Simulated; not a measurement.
## Resistivity from frozen vibrations: Fe(100) with 4 thermally displaced layers, 2x2

Aim: the resistivity of Fe at 80 K from frozen thermal displacements between perfect leads. The measured value for the pure metal at this temperature is 0.693 µΩ cm (CRC Handbook of Chemistry and Physics, 84th ed., 2003, Electrical Resistivity of Pure Metals).

Main program and level: unnamed code; plane-wave DFT, PBE, PAW files, collinear spin; ballistic transport by layer matching (Landauer), zero bias; PAW set soft_1.

## Step 1: Set-up

The cell holds 56 atoms: 56 Fe. Its edges and angles: a = 5.733 Å, b = 5.733 Å, c = 20.066 Å, α = 90.0°, β = 90.0°, γ = 90.0°. It derives from Fe. Regions: lead, 40 atoms (40 Fe); scattering region, 16 atoms (16 Fe). The structure is stacked along c, and the current runs across the ab planes.

## Step 2: With 4 displaced layers

Each atom of 4 layers is moved at random, by amounts drawn from a normal law 0.0406 Å wide in each direction from the Debye model (470 K) at 80 K. The layers about the cell's end stay perfect and serve as the lead. Disorder leaves little or no symmetry, which makes such runs dear. Energies from -0.05 to 0.05 eV in steps of 0.05 eV are too few for the program's thermal sum, so it prints no conductance; for a metal the transmission near the Fermi level serves, at a fraction of the cost.

The input, input.yaml:

```yaml
crystal:
  lattice:
    - [5.733, 0.0, 0.0]
    - [0.0, 5.733, 0.0]
    - [0.0, 0.0, 20.0655]
  atoms:
    - { symbol: Fe, position: [0.0, 0.0, 0.0357142857], spin: 3.0 }
    - { symbol: Fe, position: [0.0, 0.5, 0.0357142857], spin: 3.0 }
    - { symbol: Fe, position: [0.5, 0.0, 0.0357142857], spin: 3.0 }
    - { symbol: Fe, position: [0.5, 0.5, 0.0357142857], spin: 3.0 }
    - { symbol: Fe, position: [0.25, 0.25, 0.1071428571], spin: 3.0 }
    - { symbol: Fe, position: [0.25, 0.75, 0.1071428571], spin: 3.0 }
    - { symbol: Fe, position: [0.75, 0.25, 0.1071428571], spin: 3.0 }
    - { symbol: Fe, position: [0.75, 0.75, 0.1071428571], spin: 3.0 }
    - { symbol: Fe, position: [0.0, 0.0, 0.1785714286], spin: 3.0 }
    - { symbol: Fe, position: [0.0, 0.5, 0.1785714286], spin: 3.0 }
    - { symbol: Fe, position: [0.5, 0.0, 0.1785714286], spin: 3.0 }
    - { symbol: Fe, position: [0.5, 0.5, 0.1785714286], spin: 3.0 }
    - { symbol: Fe, position: [0.25, 0.25, 0.25], spin: 3.0 }
    - { symbol: Fe, position: [0.25, 0.75, 0.25], spin: 3.0 }
    - { symbol: Fe, position: [0.75, 0.25, 0.25], spin: 3.0 }
    - { symbol: Fe, position: [0.75, 0.75, 0.25], spin: 3.0 }
    - { symbol: Fe, position: [0.0, 0.0, 0.3214285714], spin: 3.0 }
    - { symbol: Fe, position: [0.0, 0.5, 0.3214285714], spin: 3.0 }
    - { symbol: Fe, position: [0.5, 0.0, 0.3214285714], spin: 3.0 }
    - { symbol: Fe, position: [0.5, 0.5, 0.3214285714], spin: 3.0 }
    - { symbol: Fe, position: [0.2508900958, 0.2490647755, 0.3941525184], spin: 3.0 }
    - { symbol: Fe, position: [0.2507426309, 0.7462077769, 0.393588537], spin: 3.0 }
    - { symbol: Fe, position: [0.7592315509, 0.2567047744, 0.3914337056], spin: 3.0 }
    - { symbol: Fe, position: [0.7410415626, 0.7455875845, 0.3929407324], spin: 3.0 }
    - { symbol: Fe, position: [0.9835401539, 0.9984510841, 0.4617656245], spin: 3.0 }
    - { symbol: Fe, position: [0.9948159792, 0.4961469675, 0.4636459376], spin: 3.0 }
    - { symbol: Fe, position: [0.5029141013, 0.0073803796, 0.4640257287], spin: 3.0 }
    - { symbol: Fe, position: [0.5096737551, 0.4952908142, 0.4649967097], spin: 3.0 }
    - { symbol: Fe, position: [0.2563960358, 0.2506655516, 0.5342104183], spin: 3.0 }
    - { symbol: Fe, position: [0.2434747282, 0.7467595712, 0.5361596719], spin: 3.0 }
    - { symbol: Fe, position: [0.7428524989, 0.2485191603, 0.5353922231], spin: 3.0 }
    - { symbol: Fe, position: [0.7538288676, 0.7515196599, 0.536433094], spin: 3.0 }
    - { symbol: Fe, position: [0.9953712792, 0.9990824119, 0.6087285954], spin: 3.0 }
    - { symbol: Fe, position: [0.0105726114, 0.4910865589, 0.6102050535], spin: 3.0 }
    - { symbol: Fe, position: [0.5095280039, 0.0055312237, 0.6076777685], spin: 3.0 }
    - { symbol: Fe, position: [0.4977776117, 0.5103219262, 0.6111078492], spin: 3.0 }
    - { symbol: Fe, position: [0.25, 0.25, 0.6785714286], spin: 3.0 }
    - { symbol: Fe, position: [0.25, 0.75, 0.6785714286], spin: 3.0 }
    - { symbol: Fe, position: [0.75, 0.25, 0.6785714286], spin: 3.0 }
    - { symbol: Fe, position: [0.75, 0.75, 0.6785714286], spin: 3.0 }
    - { symbol: Fe, position: [0.0, 0.0, 0.75], spin: 3.0 }
    - { symbol: Fe, position: [0.0, 0.5, 0.75], spin: 3.0 }
    - { symbol: Fe, position: [0.5, 0.0, 0.75], spin: 3.0 }
    - { symbol: Fe, position: [0.5, 0.5, 0.75], spin: 3.0 }
    - { symbol: Fe, position: [0.25, 0.25, 0.8214285714], spin: 3.0 }
    - { symbol: Fe, position: [0.25, 0.75, 0.8214285714], spin: 3.0 }
    - { symbol: Fe, position: [0.75, 0.25, 0.8214285714], spin: 3.0 }
    - { symbol: Fe, position: [0.75, 0.75, 0.8214285714], spin: 3.0 }
    - { symbol: Fe, position: [0.0, 0.0, 0.8928571429], spin: 3.0 }
    - { symbol: Fe, position: [0.0, 0.5, 0.8928571429], spin: 3.0 }
    - { symbol: Fe, position: [0.5, 0.0, 0.8928571429], spin: 3.0 }
    - { symbol: Fe, position: [0.5, 0.5, 0.8928571429], spin: 3.0 }
    - { symbol: Fe, position: [0.25, 0.25, 0.9642857143], spin: 3.0 }
    - { symbol: Fe, position: [0.25, 0.75, 0.9642857143], spin: 3.0 }
    - { symbol: Fe, position: [0.75, 0.25, 0.9642857143], spin: 3.0 }
    - { symbol: Fe, position: [0.75, 0.75, 0.9642857143], spin: 3.0 }
magnetization:
  spin_polarized: true
kpoints:
  mp_grid: { grid: [4, 4, 1] }
hamiltonian:
  xc: pbe
  pseudopotentials: { kind: paw, paw: { folder: soft_1 } }
scf:
  occupations: { method: fermi_dirac, width: 0.1 }
output:
  transmission: { leads: [[0, 4]], kmesh: [8, 8], e_range: [-0.05, 0.05], de: 0.05 }
  write_potential: true
  write_density: true
  volumetric_format: npy
  elf: true
```

Launch:

```
dft run input.yaml --threads 4 --pin off --max-ram 15360MiB --backend cpu --events-out ev --progress --plain --runs-dir out
```

Numbers of over 12 decimals in the logs are rounded to 6 here.

Output:

```text
Engine: dft, x86_64-unknown-linux-gnu
Pseudopotentials: kind: paw
Pseudopotential: Fe, paw, valence charge 16, recommended cutoff 420 eV (normal), soft_1/Fe.paw
Functional definition: PBE
  parameter kappa = 0.804
  parameter beta = 0.066725
  exchange = pbe_x(kappa = kappa, mu = beta*pi^2/3)
  correlation = pbe_c(beta = beta)
Crystal: 56 atoms, lattice volume = 659.499 Å³
Basis set: ecut = 420 eV, 12983 PW (Γ)
Bands: 639, of which v1, the nominal top of the filled ones, is band 448 counted from 1 (447 counted from 0)
Symmetry: 1 space group operations
Space group: P1 (ITA 1), of the structure as read, at distance tolerance 8.7e-5 Å
Magnetic group: BNS 1.1 (UNI 1), of the structure as read, at distance tolerance 8.7e-5 Å
k-points: 10 of 16 (time reversal used)
Non-local potential: Fe, projectors of the file, l = 0: 3, l = 1: 2, l = 2: 3, l = 3: 1
PAW form: soft (Blöchl's): semilocal exchange-correlation on the pseudo side does not see the compensation charge
PAW one-centre angular grid: Fe, 590 points (default); XC on 64 Gauss nodes
Initial density: superposition of atomic densities (chi_scale 0.1, normalization cell)
Starting moments: Σ|m| = 168 μB on 56 of 56 sites
Initial wavefunctions: pseudopotential atomic-orbital guess
Functional: x = pbe(κ = 0.804, μ = 0.219515), c = pbe(β = 0.066725)
SCF iter   1: F=—  HF=-250908.931951 eV  |F-HF|=—  |Δ(HF+E_count)|=         —  Δρ=1.17e-1 (↑1.17e-1 ↓4.46e-2)  dr2=6.70e1  dr2_m=2.61e1  M=120.053 μB ∫|m|=122.341 μB  β_m=0.30  ethr=3.10e-3  ⟨swp⟩=5.0  Hψ=42477  notcnv=0  defer=404
Mixer restart at iter 1: flushing history
preconditioner: auto → Kerker (q_TF=auto, 2.871 Å⁻¹)  [metal: Δε(μ)=0.002 eV  Ē_g=7.960 eV  σ=0.100 eV  W_gap=0.01  n_scr=262 (ndim 8)  ℏωp=30.6 eV  f_vac=0.000  D(μ)=55.19/eV (n_scr^D=644)]
spin=Collinear: Kerker preconditioning applied to the charge; magnetization (m = ρ↑ − ρ↓) channel mixes plain (no charge-response kernel on spin).
SCF iter   2: F=—  HF=-250880.991253 eV  |F-HF|=—  |Δ(HF+E_count)|=    2.79e1  Δρ=4.15e-2 (↑4.15e-2 ↓2.75e-2)  dr2=7.27e0  dr2_m=5.48e0  M=125.967 μB ∫|m|=129.464 μB  β_m=0.38  ethr=3.10e-3  ⟨swp⟩=2.5  Hψ=20589  notcnv=0  defer=1922
SCF iter   3: F=—  HF=-250892.416186 eV  |F-HF|=—  |Δ(HF+E_count)|=    1.14e1  Δρ=1.56e-2 (↑1.16e-2 ↓1.56e-2)  dr2=3.75e-1  dr2_m=9.48e-1  M=126.563 μB ∫|m|=131.575 μB  β_m=0.57  ethr=8.12e-4  ⟨swp⟩=2.0  Hψ=15121  notcnv=0  defer=1930
SCF iter   4: F=—  HF=-250905.788584 eV  |F-HF|=—  |Δ(HF+E_count)|=    1.34e1  Δρ=8.06e-3 (↑8.06e-3 ↓7.06e-3)  dr2=1.02e0  dr2_m=4.17e-2  M=125.124 μB ∫|m|=131.864 μB  β_m=0.79  ethr=4.18e-5  ⟨swp⟩=2.5  Hψ=23690  notcnv=0  defer=1934
SCF iter   5: F=—  HF=-250907.434486 eV  |F-HF|=—  |Δ(HF+E_count)|=    1.65e0  Δρ=5.05e-3 (↑5.05e-3 ↓2.27e-3)  dr2=1.59e-1  dr2_m=3.79e-2  M=123.281 μB ∫|m|=130.600 μB  β_m=0.80  ethr=4.18e-5  ⟨swp⟩=2.0  Hψ=24261  notcnv=0  defer=1930
SCF iter   6: F=—  HF=-250907.432041 eV  |F-HF|=—  |Δ(HF+E_count)|=   2.44e-3  Δρ=4.01e-3 (↑4.01e-3 ↓9.37e-4)  dr2=8.58e-2  dr2_m=1.96e-2  M=123.173 μB ∫|m|=130.564 μB  β_m=0.70  ethr=1.78e-5  ⟨swp⟩=2.0  Hψ=24513  notcnv=0  defer=1946
SCF iter   7: F=—  HF=-250907.411368 eV  |F-HF|=—  |Δ(HF+E_count)|=   2.07e-2  Δρ=4.59e-4 (↑4.59e-4 ↓3.31e-4)  dr2=1.47e-3  dr2_m=5.21e-4  M=123.353 μB ∫|m|=130.751 μB  β_m=0.84  ethr=9.57e-6  ⟨swp⟩=2.0  Hψ=22882  notcnv=0  defer=1946
SCF iter   8: F=—  HF=-250907.411354 eV  |F-HF|=—  |Δ(HF+E_count)|=   1.44e-5  Δρ=3.74e-4 (↑3.74e-4 ↓1.46e-4)  dr2=2.87e-3  dr2_m=1.77e-4  M=123.341 μB ∫|m|=130.745 μB  β_m=0.84  ethr=1.64e-7  ⟨swp⟩=2.0  Hψ=21638  notcnv=0  defer=1946
SCF iter   9: F=—  HF=-250907.411187 eV  |F-HF|=—  |Δ(HF+E_count)|=   1.67e-4  Δρ=1.42e-4 (↑1.42e-4 ↓7.86e-5)  dr2=3.26e-4  dr2_m=9.80e-6  M=123.334 μB ∫|m|=130.739 μB  β_m=0.84  ethr=1.64e-7  ⟨swp⟩=2.0  Hψ=21227  notcnv=0  defer=1946
SCF iter  10: F=—  HF=-250907.411207 eV  |F-HF|=—  |Δ(HF+E_count)|=   1.99e-5  Δρ=6.10e-5 (↑5.95e-5 ↓6.10e-5)  dr2=9.42e-5  dr2_m=1.22e-6  M=123.325 μB ∫|m|=130.731 μB  β_m=0.92  ethr=3.64e-8  ⟨swp⟩=1.9  Hψ=17668  notcnv=0  defer=1946
SCF iter  11: F=—  HF=-250907.411213 eV  |F-HF|=—  |Δ(HF+E_count)|=   5.93e-6  Δρ=6.03e-5 (↑6.03e-5 ↓2.54e-5)  dr2=6.07e-5  dr2_m=3.02e-6  M=123.326 μB ∫|m|=130.733 μB  β_m=0.76  ethr=1.05e-8  ⟨swp⟩=2.0  Hψ=21214  notcnv=0  defer=1946
SCF iter  12: F=—  HF=-250907.411209 eV  |F-HF|=—  |Δ(HF+E_count)|=   4.59e-6  Δρ=1.70e-5 (↑1.70e-5 ↓8.37e-6)  dr2=1.88e-5  dr2_m=2.13e-7  M=123.326 μB ∫|m|=130.733 μB  β_m=0.69  ethr=6.78e-9  ⟨swp⟩=2.2  Hψ=16977  notcnv=0  defer=1946
SCF iter  13: F=—  HF=-250907.411208 eV  |F-HF|=—  |Δ(HF+E_count)|=   3.48e-7  Δρ=9.63e-6 (↑9.63e-6 ↓7.26e-6)  dr2=1.18e-6  dr2_m=1.16e-7  M=123.325 μB ∫|m|=130.731 μB  β_m=0.64  ethr=2.10e-9  ⟨swp⟩=1.0  Hψ=12780  notcnv=0  defer=1946
SCF iter  14: F=—  HF=-250907.411208 eV  |F-HF|=—  |Δ(HF+E_count)|=   5.21e-8  Δρ=2.52e-6 (↑2.52e-6 ↓2.29e-6)  dr2=1.12e-7  dr2_m=8.44e-9  M=123.325 μB ∫|m|=130.732 μB  β_m=0.70  ethr=1.32e-10  ⟨swp⟩=2.0  Hψ=17063  notcnv=0  defer=1946
SCF iter  15: F=—  HF=-250907.411208 eV  |F-HF|=—  |Δ(HF+E_count)|=   2.67e-8  Δρ=2.43e-6 (↑2.43e-6 ↓1.09e-6)  dr2=2.19e-7  dr2_m=5.64e-9  M=123.325 μB ∫|m|=130.732 μB  β_m=0.70  ethr=1.25e-11  ⟨swp⟩=2.0  Hψ=21241  notcnv=0  defer=1946
SCF iter  16: F=—  HF=-250907.411208 eV  |F-HF|=—  |Δ(HF+E_count)|=   1.43e-9  Δρ=1.42e-6 (↑1.42e-6 ↓6.74e-7)  dr2=9.77e-8  dr2_m=1.66e-9  M=123.325 μB ∫|m|=130.732 μB  β_m=0.67  ethr=1.25e-11  ⟨swp⟩=1.6  Hψ=15542  notcnv=0  defer=1946
SCF iter  17: F=-250907.411208 eV  HF=-250907.411208 eV  |F-HF|=3.69e-8  |Δ(HF+E_count)|=   1.02e-9  Δρ=1.26e-6 (↑7.42e-7 ↓1.26e-6)  dr2=3.98e-8  dr2_m=5.97e-10  M=123.325 μB ∫|m|=130.732 μB  ethr=1.09e-11  ⟨swp⟩=7.3  Hψ=51706  notcnv=0
SCF 1 converged in 17 iterations: F = -250907.411208 eV  dr2 = 3.98e-8
  greatest PAW one-centre occupation: 1.001 electrons in one spin orbital (limit 2), on the Fe atom at site 29 (counted from 0), in its partial waves of l = 1
transmission: 177 of 1768 steps passed
transmission: 360 of 1768 steps passed
[...]
transmission: 1768 of 1768 steps passed
some or all of what a close reads of its open shells is tried by no SCF: some or all of their fillings by name were not asked, since the model of its bands would take too long in so large a cell. Whether a lower state lies along it is not known (a run that goes on reads the state that it goes on from)
SCF converged after 17 iterations
Magnetization: 123.3254 μB (509.6627 up, 386.3373 down)
Absolute magnetization: 130.7411 μB (∫|ρ↑−ρ↓|, with the PAW one-centre terms)
Spin contamination: 2.3065 ħ² per cell (⟨S²⟩ above its minimum at these occupations)
Per-site moments (μB) at R_I (Å): [(2.259664, 1.024016), (2.258986, 1.024016), (2.259016, 1.024016), (2.259160, 1.024016), (2.259768, 1.024016), (2.260104, 1.024016), (2.259351, 1.024016), (2.259129, 1.024016), (2.265112, 1.024016), (2.258494, 1.024016), (2.264198, 1.024016), (2.257417, 1.024016), (2.265421, 1.024016), (2.270217, 1.024016), (2.251752, 1.024016), (2.256980, 1.024016), (2.293909, 1.014139), (2.232164,  [...]
Free energy (F): -250907.411208 eV
Harris-Foulkes:  -250907.411208 eV  (|F-HF|=3.69e-8)
Internal energy: -250905.639555 eV  (E = F + TS)
E sigma→0 (E₀):  -250906.525382 eV
Entropy (-TS):   -1.771653 eV (-31.637 meV/atom)
Fermi energy:    17.625255 eV
--- Per-component energies (eV) ---
  E_band       = -12610.825127
  E_kinetic    = 18461.813450
  E_local      = -120881.635219  (includes V_loc(G=0)·N_el)
  E_nonlocal   = 16201.970665
  E_hartree    = 49868.930489
  E_xc         = -6181.394995
  E_vxc        = -7939.350188  (∫ρ·V_xc dr)
  E_paw        = -77376.235600  (= ΣΔE_a)
  E_vpaw       = -18191.430760  (= ΣTr[D̂ρ^β])
  E_aug_tail   = -0.059255  (compensation charges beyond the density's cutoff)
  E_ewald      = -130999.029090
  E_smearing   = -1.771653  (= −TS)
  E_closure    = -0.000000  (closes the sum)
  Σ components = -250907.411208   (vs F -250907.411208, Δ=0.00e0)
--- Band table (eV; the first three rows and the last of 20) ---
  k-point 0 ↑: bands = [... 444 lower, 16.6800, 16.6922, 16.6962, 16.7055, 16.7090, 16.7107, 16.7179, 16.7184, ... 187 higher]
  k-point 1 ↑: bands = [... 444 lower, 16.6295, 16.6557, 16.6580, 16.6707, 16.6741, 16.6770, 16.6862, 16.7255, ... 187 higher]
  k-point 2 ↑: bands = [... 444 lower, 16.6433, 16.6555, 16.6574, 16.6632, 16.6649, 16.6663, 16.6705, 16.6712, ... 187 higher]
  k-point 9 ↓: bands = [... 444 lower, 19.1548, 19.1600, 19.1654, 19.1757, 19.1839, 19.1913, 19.2053, 19.2106, ... 187 higher]
--- Transmission ---
  basis      : 293 plane waves across, 26 finite elements along
  points     : 34, standing for a mesh of 8 x 8
  energies   : 3 from -0.050000 to 0.050000 eV about the Fermi level, 0.050000 eV apart; the leads are filled to 0.000000 eV, and channels, transmission and decay are at 0.000000 eV
  crystal 0  : Fe8, at the sites [0, 4], period 2.8665 Å, over 14.33 Å; its Hamiltonian steps by up to 2.4 meV
    offset         : up to 0.0000 Å between an atom of the period and one for which it stands
    channels       : 7.968750e0 up, 3.531250e0 down
    conductance    : none, the energies end too early or step too widely for 300 K: set another output.transmission.e_range or a lower de, or, where they end at an eighth of basis.ecutwfc, a higher one
    slowest decay  : 0.0199 /Å at (0.5000, 0.5000)
  junction   : crystal 0 to crystal 0, 1.43 to 18.63 Å
    transmission   : 7.471467e0 up, 3.377414e0 down
    conductance    : none, the energies end too early or step too widely for 300 K: set another output.transmission.e_range or a lower de, or, where they end at an eighth of basis.ecutwfc, a higher one
```

It took 28 min on 4 threads of Intel Xeon Platinum 8259CL at 2.50GHz (Skylake/Cascade Lake), shared host; peak memory 7.5 GiB.

In the SCF lines HF is the Harris–Foulkes energy and dr2 the Hartree energy of the density residual, in eV; the loop may stop once dr2 is under the threshold and the program's other checks hold. Hψ counts applications of the Hamiltonian.

Numbers from this step:

```yaml
free_energy: -250907.4112 eV
energy_at_zero_smearing: -250906.5254 eV
fermi_energy: 17.63 eV
magnetization: 123.3 μB
absolute_magnetization: 130.7 μB
cell_area: 32.87 Å²
transmission_spin_up: 7.471
transmission_spin_down: 3.377
open_channels_spin_up: 7.969
open_channels_spin_down: 3.531
step_of_the_lead_s_potential: 2.4 meV
```

Per spin. Transmission, zone mean against energy, zero at the Fermi level:

```
energy (eV)  T up  T down
    -0.0500  7.39    3.54
     0.0000  7.47    3.38
     0.0500  7.24    3.27
```

Per spin. Open channels, zone mean against energy, zero at the Fermi level:

```
energy (eV)  lead up  lead down
    -0.0500     7.91       3.72
     0.0000     7.97       3.53
     0.0500     7.72       3.48
```

Transmission over k1 and k2. At 0.0000 eV from the Fermi level, spin up.

Ten even steps from '_' (5.6) to '@' (10.1):
```
====__**==**__==
--____::==::____
**++::@@**@@::++
__====**%%**====
**++::@@**@@::++
--____::==::____
====__**==**__==
======##__##====
```
Columns: k1 (b1) from -0.5 to 0.375; rows upwards: k2 (b2) from -0.5 to 0.375.

Open channels over k1 and k2. At 0.0000 eV from the Fermi level, spin up.

Values, 8 rows by 8 columns:
```
 8.0  8.0  6.0  9.0  8.0  9.0  6.0  8.0
 8.0  6.0  6.0  7.0  8.0  7.0  6.0  6.0
10.0  9.0  7.0 11.0  9.0 11.0  7.0  9.0
 6.0  8.0  8.0  9.0 10.0  9.0  8.0  8.0
10.0  9.0  7.0 11.0  9.0 11.0  7.0  9.0
 8.0  6.0  6.0  7.0  8.0  7.0  6.0  6.0
 8.0  8.0  6.0  9.0  8.0  9.0  6.0  8.0
 8.0  8.0  8.0 10.0  6.0 10.0  8.0  8.0
```
Columns: k1 (b1) from -0.5 to 0.375; rows upwards: k2 (b2) from -0.5 to 0.375.

Transmission over k1 and k2. At 0.0000 eV from the Fermi level, spin down.

Values, 8 rows by 8 columns:
```
 2.0  2.7  2.0  2.0  2.9  2.0  2.0  2.8
 2.0  2.0  2.9  2.9  2.9  2.9  2.9  2.0
 2.0  2.0  2.9  9.2  9.6  9.2  2.8  2.0
 2.0  2.9  2.8  9.6 12.8  9.6  2.8  2.9
 2.0  2.0  2.8  9.2  9.6  9.2  2.9  2.0
 2.0  2.0  2.9  2.9  2.9  2.9  2.9  2.0
 2.0  2.8  2.0  2.0  2.9  2.0  2.0  2.7
 0.0  2.0  2.0  2.0  2.0  2.0  2.0  2.0
```
Columns: k1 (b1) from -0.5 to 0.375; rows upwards: k2 (b2) from -0.5 to 0.375.

Open channels over k1 and k2. At 0.0000 eV from the Fermi level, spin down.

Ten even steps from '_' (0.0) to '@' (14.0):
```
..::....::....::
....::::::::::..
....::######::..
..::::##@@##::::
....::######::..
....::::::::::..
..::....::....::
__..............
```
Columns: k1 (b1) from -0.5 to 0.375; rows upwards: k2 (b2) from -0.5 to 0.375.

Spin density in the ca plane at fractional y = 0.000, with atoms of Fe within 0.2 Å of it.

Values in e/Å³, 8 rows by 16 columns, each cell a mean:
```
0.0 1.3 0.3 0.0 1.4 0.1 0.2 1.8 0.1 0.2 1.5 0.0 0.3 1.2 0.0 0.5
0.0 0.0 0.0 0.0 0.0 0.0 0.0 0.1 0.0 0.0 0.0 0.0 0.0 0.0 0.0 0.0
0.0 0.1 0.0 0.0 0.1 0.0 0.0 0.1 0.0 0.0 0.1 0.0 0.0 0.1 0.0 0.0
0.0 2.1 0.4 0.1 2.3 0.3 0.2 2.3 0.1 0.3 2.4 0.1 0.5 2.0 0.0 0.8
0.0 1.3 0.3 0.0 1.4 0.1 0.1 1.3 0.1 0.1 1.1 0.0 0.3 1.3 0.0 0.5
0.0 0.0 0.0 0.0 0.0 0.0 0.0 0.0 0.0 0.0 0.0 0.0 0.0 0.0 0.0 0.0
0.0 0.1 0.0 0.0 0.1 0.0 0.0 0.1 0.0 0.0 0.1 0.0 0.0 0.1 0.0 0.0
0.0 2.1 0.5 0.1 2.3 0.3 0.2 1.9 0.1 0.3 2.1 0.1 0.5 2.0 0.0 0.9
```
Columns run along c (16.0 Å, from fractional 0.10 to 0.90 of the cell), rows up along a (5.7 Å). Atoms in or near the plane, at fractional coordinates: Fe at (0.18, 0.00), Fe at (0.18, 0.50), Fe at (0.32, 0.00), Fe at (0.32, 0.50), Fe at (0.46, 0.98), Fe at (0.46, 0.50), Fe at (0.61, 0.00), Fe at (0.61, 0.51), Fe at (0.75, 0.00), Fe at (0.75, 0.50), Fe at (0.89, 0.00), Fe at (0.89, 0.50).

Electrostatic potential energy in the ca plane at fractional y = 0.000, with atoms of Fe within 0.2 Å of it. With pseudopotentials it is smooth inside the atoms' cores, unlike the true potential.

Ten even steps from '0' (-41 eV) to '9' (20 eV), each cell a mean:
```
99610048996101489840005999510148995101599840
99853479998534799973247999853479998535899974
99998999999989999998789999998999999989999999
99999999999999999999999999999999999999999999
99998999999989999999889999988899999989999999
99853479998534799985348999742479997435899974
99610048996101489951015999510149995101599841
99510038995000389950004899500049984000599840
99731269997312699973126999732379996212799962
99976789999767999997679999987899999767999997
99999999999999999999999999999999999999999999
99999999999999999999999999999999999999999999
99986799999767999998789999987799999767999997
99731259997312699973237999731269996212799962
99510038995000389840005999500048984000499840
```
Columns run along c (16.0 Å, from fractional 0.10 to 0.90 of the cell; values clipped at the 3rd and 97th percentile), rows up along a (5.7 Å). Atoms in or near the plane, at fractional coordinates: Fe at (0.18, 0.00), Fe at (0.18, 0.50), Fe at (0.32, 0.00), Fe at (0.32, 0.50), Fe at (0.46, 0.98), Fe at (0.46, 0.50), Fe at (0.61, 0.00), Fe at (0.61, 0.51), Fe at (0.75, 0.00), Fe at (0.75, 0.50), Fe at (0.89, 0.00), Fe at (0.89, 0.50).

(Part 1 of 3 ends here.)

[Logs are printed without paths, hosts, clocks, repeated set-up lines and the standing remarks that a program may print on its own settings, such as how far it seeks lower states.]

[Hosts, paths, dates, database ids (printed as entryN), source tags and the programs' standing remarks are cut or masked in the printed files.]
